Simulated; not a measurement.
Computed results, one entry a study.

```json
{"subject": "NiSe2 monolayer (2H): from the cell to its phonons", "lattice_ang": [[3.3451, 0.0, 0.0], [-1.6726, 2.897, -0.0], [0.0, -0.0, 30.46]], "atoms": [["Ni", 0.3333, 0.6667, 0.3283], ["Se", 0.6667, 0.3333, 0.3723], ["Se", 0.6667, 0.3333, 0.2843]], "method": "DFT LDA, scalar-relativistic, plane waves, PAW; PAW set soft_1", "program": "unnamed code", "settings_of_one_run": "cutoff 420 eV, 20×20×1 k-mesh, 4×4×1 q-mesh, Methfessel-Paxton occupations, smearing width 0.2 eV, PAW set soft 1", "cost": "5 runs, 33 min in all on 4 threads of Arm Neoverse V1, shared host (the runs of this entry)", "notes": "This run has no spin polarisation, although Ni can carry a moment. Values taken over the cell’s volume include its vacuum. The program’s warnings: symmetry narrowed by fft grid and vibrations at or below zero. With no gap, or one that is small against the smearing, the frequencies hang on the k mesh and the smearing, most of all near Kohn anomalies. The phonon runs are without spin polarisation, although Ni often carries a moment. In a sheet or slab the interpolated bending branch near Γ is rough, since the rotational sum rule isn’t imposed. The PAW files were made for PBE and serve the other functionals too. The starting cell was built on a prototype and not taken from a measurement. These are harmonic frequencies at zero temperature: anharmonic shifts, linewidths and thermal expansion are left out.", "results": {"space_group_after_relaxation_within_0p01_a": "P-6m2", "area_per_atom": "3.23 Å²", "electronic_character": "no gap on this mesh", "highest_optical_mode_at_the_zone_centre_no_lo_to_term": "231 cm⁻¹", "lowest_optical_zone_centre_mode": "132 cm⁻¹", "lowest_mode_on_the_q_mesh_acoustic_modes_at_gamma_apart": "35.0 cm⁻¹", "highest_frequency_on_the_path_or_at_a_solved_wavevector": "256 cm⁻¹", "imaginary_modes_on_the_4x4x1_q_mesh": "none"}}
```

[Logs are printed without paths, hosts, clocks, repeated set-up lines and the standing remarks that a program may print on its own settings, such as how far it seeks lower states.]

[Hosts, paths, dates, database ids (printed as entryN), source tags and the programs' standing remarks are cut or masked in the printed files.]
